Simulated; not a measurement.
# MoS2 (2H monolayer): band gap by G0W0 on PBE, part 2 of 2

Wanted: the fundamental gap of MoS2 (2H monolayer) with a many-body correction, and what it costs.

PBE, then G0W0 on it, plane waves, PAW. Known limits of the many-body steps: not at the basis limit; coarse mesh for a sheet; no spin-orbit coupling.

So far. Step 3 (The PBE band structure): The gap is direct, at (0.333, 0.333, 0.000).

### Step 4. One-shot GW

Now the one-shot GW correction: screening in the RPA, then the self-energy of the levels asked for.

This step: G0W0 on PBE, plane waves, PAW.

File input.yaml:

```yaml
crystal:
  lattice:
    - [3.1539843535, 0.0, 0.0]
    - [-1.5769921768, 2.7314305733, 0.0]
    - [0.0, 0.0, 29.5]
  atoms:
    - { symbol: Mo, position: [0.3333333333, 0.6666666667, 0.5] }
    - { symbol: S, position: [0.6666666667, 0.3333333333, 0.5531363812] }
    - { symbol: S, position: [0.6666666667, 0.3333333333, 0.4468636188] }
  periodic: [true, true, false]
kpoints:
  mp_grid: { grid: [9, 9, 1] }
hamiltonian:
  xc: pbe
scf:
  occupations: { method: fixed }
  convergence: { dr2_threshold: 1.0e-10 }
gw:
  n_empty_bands: 412
  ecut_chi: 80.0
  qp_bands: [v2, c2]
  qp_kpoints: band_edges
  screening: { model: contour_deformation }
```

On the command line:

```sh
$ dft run input.yaml --threads 3 --pin off --max-ram 64512MiB --backend cuda --events-out ev --progress --plain --runs-dir out --devices 1 --max-vram 24GiB  # rebuilt from the run's record
```

Numbers of over 12 decimals in the logs are rounded to 6 here.

The log of the run:

```text
GPUs: using 1 of 1 available (devices: 1).
[...]
GPU FFT provider: cuFFT
GPU libraries: cuBLAS 13.8.2, cuFFT 12.4.0, cuSOLVER 12.3.4
Crystal: 3 atoms, lattice volume = 254.139 Å³
Basis set: ecut = 420 eV, 4935 PW (Γ)
Bands: 17, of which v1, the nominal top of the filled ones, is band 13 counted from 1 (12 counted from 0)
Symmetry: 12 space group operations
[...]
k-points: 12 of 81 (time reversal used)
[...]
GPU buffer pool allocated for 115200 grid points (all kernels)
[...]
SCF iter   1: F=—  HF=-6762.797439 eV  |F-HF|=—  |Δ(HF+E_count)|=         —  Δρ=2.54e-3  dr2=5.92e-3  ethr=1.77e-3  ⟨swp⟩=7.8  Hψ=1417  notcnv=0  defer=24
[...]
SCF iter  11: F=-6762.806885 eV  HF=-6762.806885 eV  |F-HF|=2.73e-11  |Δ(HF+E_count)|=  5.46e-12  Δρ=3.48e-8  dr2=4.03e-12  ethr=1.00e-12  ⟨swp⟩=10.3  Hψ=1146  notcnv=0
SCF 1 converged in 11 iterations: F = -6762.806885 eV  dr2 = 4.03e-12
[...]
the band table was solved once the SCF had ended and its energy, with any forces and stress, was formed, with the checks that follow a solve (1836 applications of the Hamiltonian). They found nothing against the state; the energy, forces and stress were not computed again (output.eigenvalues in the input reference)
[...]
NSCF: frozen V_eff on 12 k-points
G₀W₀ screening: q 1/12
[... further progress lines ...]
[...]
SCF converged after 11 iterations
Free energy (F): -6762.806885 eV
[...]
Internal energy: -6762.806885 eV  (E = F + TS)
E sigma→0 (E₀):  -6762.806885 eV
Fermi energy:    -5.920218 eV
[...]
--- Band table (eV; the first three rows and the last of 12) ---
[... rows of the band table ...]
--- G₀W₀: contour deformation, 7 samples at zero and on the imaginary axis and 2 off it, 81 q-points, 412 empty bands' worth ---
  eigenvalues of the whole cell's RPA ε∞ on this k-mesh (on a slab, of 1 + 4πα/V) = 1.1676, 3.8718, 3.8718; static W/v taken at q = 0 is 0.474537
  gw.qp_kpoints: band_edges: 12 of 12 stored k-points solved, in 1 pass; an edge of the gap read off the rows below is read off those points alone
    ik  band        ε_KS         Σx   Σc(E_QP)       V_xc       Z   E_QP_lin       E_QP  E_QP is
     0    12     -7.3684   -20.2668     1.5048   -18.6752  0.7191    -7.4553    -7.4552  root
     0    13     -6.0021   -18.5847     0.8833   -17.5846  0.7201    -6.1192    -6.1189  root
     0    14     -3.0807   -13.7226    -4.0115   -18.4666  0.7208    -2.3317    -2.3482  root
     0    15     -3.0807   -13.7226    -4.0115   -18.4666  0.7208    -2.3317    -2.3482  root
     1    12     -7.0117   -18.4758     1.9606   -16.1735  0.7239    -7.3565    -7.3533  root
     1    13     -6.0900   -18.9093     0.9388   -17.8682  0.7188    -6.1925    -6.1923  root
     1    14     -3.3122   -13.4002    -3.8449   -17.8937  0.7151    -2.6497    -2.6635  root
     1    15     -3.2757   -13.7554    -4.0661   -18.5739  0.7267    -2.5066    -2.5232  root
     2    12     -7.1660   -18.0182     2.2687   -15.3202  0.7189    -7.6008    -7.5953  root
     2    13     -6.5320   -19.2789     1.1415   -18.0469  0.7141    -6.6227    -6.6225  root
     2    14     -3.7532   -13.2599    -3.7873   -17.6966  0.7224    -3.0914    -3.1037  root
     2    15     -3.4279   -14.4531    -3.8693   -19.0262  0.7126    -2.7081    -2.7240  root
     3    12     -7.2130   -19.5389     1.9655   -17.3500  0.7155    -7.4379    -7.4365  root
     3    13     -6.9204   -18.8000     1.3002   -17.3599  0.7129    -7.0608    -7.0603  root
     3    14     -3.6370   -15.4165    -4.0478   -20.2402  0.7126    -2.8424    -2.8612  root
     3    15     -3.5672   -14.1335    -4.0895   -18.9337  0.7144    -2.8401    -2.8566  root
     4    12     -6.8670   -18.9376     1.9362   -16.7180  0.7224    -7.1524    -7.1504  root
     4    13     -6.6476   -18.1582     1.2853   -16.6420  0.7238    -6.8797    -6.8784  root
     4    14     -3.5936   -16.5088    -4.3522   -21.7138  0.7077    -2.7167    -2.7408  root
     4    15     -3.1610   -15.3888    -4.5508   -20.7133  0.6994    -2.3627    -2.3872  root
     5    12     -6.8455   -18.3138     2.0913   -15.8347  0.7250    -7.2372    -7.2332  root
     5    13     -6.3623   -19.3353     1.0768   -18.1742  0.7155    -6.4468    -6.4465  root
     5    14     -3.7375   -13.2103    -3.7045   -17.5537  0.7229    -3.0868    -3.0985  root
     5    15     -3.3904   -13.8220    -4.1892   -18.7928  0.7303    -2.5911    -2.6088  root
     6    12     -7.1007   -18.5405     2.2608   -15.8888  0.7186    -7.4959    -7.4915  root
     6    13     -6.7453   -19.6661     1.2593   -18.3365  0.7113    -6.8156    -6.8154  root
     6    14     -3.9379   -13.6203    -3.7153   -18.0008  0.7246    -3.2606    -3.2727  root
     6    15     -3.4106   -14.9560    -4.2012   -19.9111  0.7086    -2.6371    -2.6567  root
     7    12     -7.5869   -18.9475     2.4758   -16.1005  0.7064    -7.9624    -7.9580  root
     7    13     -6.5613   -19.2159     1.2105   -17.8885  0.7184    -6.6785    -6.6782  root
     7    14     -3.6721   -14.9046    -3.9798   -19.6204  0.7157    -2.9194    -2.9361  root
     7    15     -3.2345   -15.8416    -4.5777   -21.2301  0.7006    -2.3978    -2.4236  root
     8    12     -7.6489   -18.3021     2.2375   -15.7026  0.7117    -8.0157    -8.0109  root
     8    13     -6.3089   -18.8014     1.0463   -17.6162  0.7241    -6.4482    -6.4478  root
     8    14     -3.5820   -16.4052    -4.2129   -21.4386  0.7073    -2.7390    -2.7614  root
     8    15     -2.9617   -15.7440    -4.7215   -21.2522  0.6951    -2.1464    -2.1750  root
     9    12     -7.3381   -18.9042     2.3963   -16.1311  0.7127    -7.7192    -7.7148  root
     9    13     -6.5978   -19.6329     1.1279   -18.4508  0.7138    -6.6520    -6.6519  root
     9    14     -3.7685   -13.9099    -3.7361   -18.3065  0.7220    -3.0955    -3.1080  root
     9    15     -3.2002   -16.2547    -4.6636   -21.7540  0.6984    -2.3362    -2.3646  root
    10    12     -7.8276   -19.3017     2.5991   -16.3501  0.7006    -8.1849    -8.1801  root
    10    13     -6.2141   -19.2058     0.7208   -18.4472  0.7206    -6.2520    -6.2520  root
    10    14     -3.7926   -16.0299    -3.8649   -20.6614  0.7131    -3.0084    -3.0259  root
    10    15     -2.7115   -15.3667    -4.7611   -20.8857  0.6927    -1.9232    -1.9537  root
    11    12     -8.1194   -19.9215     2.7401   -16.8732  0.6877    -8.4315    -8.4276  root
    11    13     -5.9202   -19.2579     0.4027   -18.8632  0.7226    -5.9122    -5.9122  root
    11    14     -4.1432   -16.2064    -3.6111   -20.5806  0.7193    -3.3651    -3.3801  root
    11    15     -2.8846   -12.6504    -4.3710   -17.7782  0.7229    -2.1088    -2.1278  root
```

Wall time 31 s (1 × NVIDIA H100 80GB HBM3 (shared by 3 runs) with 3 threads of AMD EPYC 7R13 (Zen 3), shared host); peak memory 2 GiB; 55 s of CPU time.

This step gave:

```
bands summed                                 : 425
plane waves in the screening matrix          : 391
q-points in the mesh                         : 81
G0W0 gap on the mesh                         : 2.532 eV
k of the valence top                         : 0.3333, 0.3333, 0
k of the conduction bottom                   : 0.3333, 0.3333, 0
starting gap on the mesh                     : 1.777 eV
Z at the valence top                         : 0.7226
Z at the conduction bottom                   : 0.7193
least direct G0W0 gap on the computed points : 2.532 eV
```

The gap on the mesh goes from 1.78 eV to 2.53 eV, a correction of +0.76 eV. Between the two edge states, bare exchange in place of the xc potential would open the gap by 4.77 eV, and correlation takes back 4.01 eV.

Limits: finite bands, cutoff and mesh; coarse mesh for a sheet; no spin-orbit coupling. v1 is the top filled band, c1 the lowest empty one. Levels before and after the correction, in eV, zero at the valence-band top of each column:

|  | conduction bottom | valence top |
| --- | --- | --- |
| Kohn-Sham | 1.78 | 0.00 |
| G0W0 | 2.53 | 0.00 |

|  | level | occupation | energy (eV) |
| --- | --- | --- | --- |
| Kohn-Sham | (0.333 0.333 0) v2 | 2 | -2.199 |
| Kohn-Sham | (0.333 0.333 0) v1 | 2 | 0.000 |
| Kohn-Sham | (0.333 0.333 0) c1 | 0 | 1.777 |
| Kohn-Sham | (0.333 0.333 0) c2 | 0 | 3.036 |
| G0W0 | (0.333 0.333 0) v2 | 2 | -2.515 |
| G0W0 | (0.333 0.333 0) v1 | 2 | 0.000 |
| G0W0 | (0.333 0.333 0) c1 | 0 | 2.532 |
| G0W0 | (0.333 0.333 0) c2 | 0 | 3.784 |

How the two edges are built up, in eV (the quasiparticle level is the starting level plus Σx plus Σc less Vxc):

| run | edge | start | Σx | Σc | Vxc | Z | QP |
| --- | --- | --- | --- | --- | --- | --- | --- |
| G0W0 | valence top | -5.92 | -19.26 | 0.40 | -18.86 | 0.72 | -5.91 |
| G0W0 | conduction bottom | -4.14 | -16.21 | -3.61 | -20.58 | 0.72 | -3.38 |

### Step 5. Spin-orbit coupling

The many-body steps leave out spin-orbit coupling, so its effect is taken from a two-component run, with twice the bands.

This step: DFT, PBE with spin-orbit coupling, plane waves, PAW.

input.yaml, the sections that differ from step 4:

```yaml
kpoints:
  mp_grid: { grid: [9, 9, 1] }
  band_path:
    path: [[0.0, 0.0, 0.0], [0.5, 0.0, 0.0], [0.3333333333, 0.3333333333, 0.0]]
    npoints: 1
scf:
  occupations: { method: fixed }
  n_extra_bands: 10
magnetization:
  noncollinear: true
  spin_orbit: true
output:
  eigenvalues: true
  forces: true
  stress: true
# crystal, hamiltonian: as in step 4
# gw: removed
```

The log of the run:

```text
[...]
GPUs: using 1 of 1 available (devices: 1).
[...]
non-collinear run that drives no moment, with spin-orbit: no starting moment large enough to seed its density (crystal.atoms[].spin), no starting occupations that ask for one, no magnetisation constraint and no magnetic field, so the semilocal B_xc is pinned to zero
[...]
GPU FFT provider: cuFFT
GPU libraries: cuBLAS 13.8.2, cuFFT 12.4.0, cuSOLVER 12.3.4
Crystal: 3 atoms, lattice volume = 254.139 Å³
Basis set: ecut = 420 eV, 4935 PW (Γ), exchange–correlation on 48×48×400 points (8 copies of the dense FFT grid, shifted against one another)
Bands: 36, of which v1, the nominal top of the filled ones, is band 26 counted from 1 (25 counted from 0)
Symmetry: 12 space group operations + 12 with time reversal
[...]
k-points: 12 of 81 (time reversal used)
Projection manifold: j_resolved (fully-relativistic pseudo-atomic orbitals)
[...]
GPU buffer pool allocated for 115200 grid points (all kernels)
[...]
SCF iter   1: F=—  HF=-6765.429233 eV  |F-HF|=—  |Δ(HF+E_count)|=         —  Δρ=4.05e-2  dr2=6.33e0  dr2_m=0.00e0 (ungated)  ethr=3.10e-3  |M|=0.00e0 ∫|m|=0.00e0 μB  |m|>n=0.0e0 m-floor=0.0e0 τ_xc=0.0e0  β_m=0.30  ⟨swp⟩=7.8  Hψ=2730  notcnv=0  defer=60
[...]
SCF iter  10: F=-6763.985335 eV  HF=-6763.985335 eV  |F-HF|=2.72e-8  |Δ(HF+E_count)|=   2.87e-8  Δρ=5.40e-6  dr2=4.49e-8  dr2_m=0.00e0 (ungated)  ethr=3.85e-10  |M|=0.00e0 ∫|m|=0.00e0 μB  |m|>n=0.0e0 m-floor=0.0e0 τ_xc=0.0e0  ⟨swp⟩=32.1  Hψ=4394  notcnv=0
SCF 1 converged in 10 iterations: F = -6763.985335 eV  dr2 = 4.49e-8
[...]
SCF converged after 10 iterations
Magnetization: |M| = 0.0000 μB,  M = (+0.0000, +0.0000, +0.0000) μB
Absolute magnetization: 0.0000 μB (∫|m|)
  site 0: m = (+0.0000, +0.0000, +0.0000) μB, |m| = 0.0000 μB  (R = 0.99 Å)
  site 1: m = (+0.0000, +0.0000, +0.0000) μB, |m| = 0.0000 μB  (R = 0.99 Å)
  site 2: m = (+0.0000, +0.0000, +0.0000) μB, |m| = 0.0000 μB  (R = 0.99 Å)
Free energy (F): -6763.985335 eV
[...]
Internal energy: -6763.985335 eV  (E = F + TS)
E sigma→0 (E₀):  -6763.985335 eV
Fermi energy:    -5.845188 eV
[...]
--- Forces (eV/Å), atoms counted from 1 ---
  atom   1  Mo    -0.00000000    -0.00000000     0.00000000
  atom   2  S      0.00000000    -0.00000000     0.10440221
  atom   3  S      0.00000000    -0.00000000    -0.10440221
  max |Σ_I F_I| component: 1.11e-16 eV/Å
--- 2D stress c σ (N/m, compression-positive) ---
        1.852723       0.000000       0.000000
        0.000000       1.852723       0.000000
        0.000000       0.000000       0.000000
  P = ½ c Tr σ = 1.8527 N/m
--- Band table (eV; the first three rows and the last of 12) ---
[... rows of the band table ...]
```

Elapsed: 7.9 s, on 1 × NVIDIA H100 80GB HBM3 (shared by 3 runs) with 3 threads; peak memory 1 GiB.

Numbers from this step:

```
gap                             : 1.699 eV
valence top at                  : K
conduction bottom at            : K
least direct gap                : 1.699 eV
cell height                     : 29.5 Å
thickness between outer atoms   : 3.135 Å
ionisation potential (top face) : 5.845 eV
electron affinity (top face)    : 4.146 eV
```

The gap stands −0.08 eV against PBE.

With spin-orbit coupling the PBE gap goes from 1.777 eV to 1.699 eV, a change of −0.078 eV, read at the same corners and edge points and on the mesh. Added to the G0W0 gap, 2.532 eV, it gives 2.454 eV.

### Step 6. Results

- PBE gap: 1.78 eV, direct
- G0W0 gap on the mesh: 2.53 eV, from k = (0.333, 0.333, 0.000) to k = (0.333, 0.333, 0.000)
- with the spin-orbit change: 2.45 eV
- GW settings: 9×9×1 mesh, 412 empty bands, screening to 80 eV
- known limits: not at the basis limit; coarse mesh for a sheet

In words: G0W0 changes the gap by +0.76 eV, from 1.78 eV to 2.53 eV on the mesh: the valence edge shifts by +0.01 eV and the conduction edge by +0.76 eV on the run's own scale; in a sheet such absolute shifts are far from their band limit. Z is 0.72 and 0.72 at the edges, as usual for well-defined quasiparticles. The GW step took 31 s, about 6.4 times the 4.9 s of the PBE step. Bands and cutoff are finite, so the gap is not at the basis limit. The miss can reach some tenths of an eV and take either sign; the mesh is an error of its own. Against experiment, by G0W0@PBE with the spin-orbit change: the direct gap of 2.45 eV lies +0.59 eV from the measured 1.869 eV (exciton, 4.2 K, on SiO2/Si, 2018); the gap of 2.45 eV lies +0.75 eV from the measured 1.7 eV (electronic, 4.3 K, on graphite, 2024); the gap of 2.45 eV lies +0.29 eV from the measured 2.16 ± 0.02 eV (electronic, 5 K, on epitaxial graphene on SiC, 2017); the gap of 2.45 eV lies −0.30 eV from the measured 2.75 eV (electronic, 77 K, 2017); the direct gap of 2.45 eV lies +0.62 eV from the measured 1.832 eV (exciton, on SiO2/Si, 2020). An exciton line or allowed optical edge lies below the quasiparticle gap by the binding energy; a forbidden edge can push the onset above it. The computed sheet is free-standing; a substrate or cover screens it further and lowers both gap and binding, while the exciton line moves little. The calculation has static nuclei and no excitons; a measured gap holds zero-point and thermal motion, which mostly lowers it. The mesh in the plane is coarse for a sheet; gap and any exciton binding can still move on denser ones.

[Paths, hosts, dates, memory and timing lines, banners, echoed tables and standing remarks are left out of the program output.]

[Logs are printed without paths, hosts, clocks, repeated set-up lines and the standing remarks that a program may print on its own settings, such as how far it seeks lower states.]

[Runs of the session that timed out or met a known fault of the program may be left out.]

[Cells called generated may have been cut or substituted from an entry of the Crystallography Open Database or the Materials Project.]

[Hosts, paths, dates, database ids (printed as entryN), source tags and the programs' standing remarks are cut or masked in the printed files.]
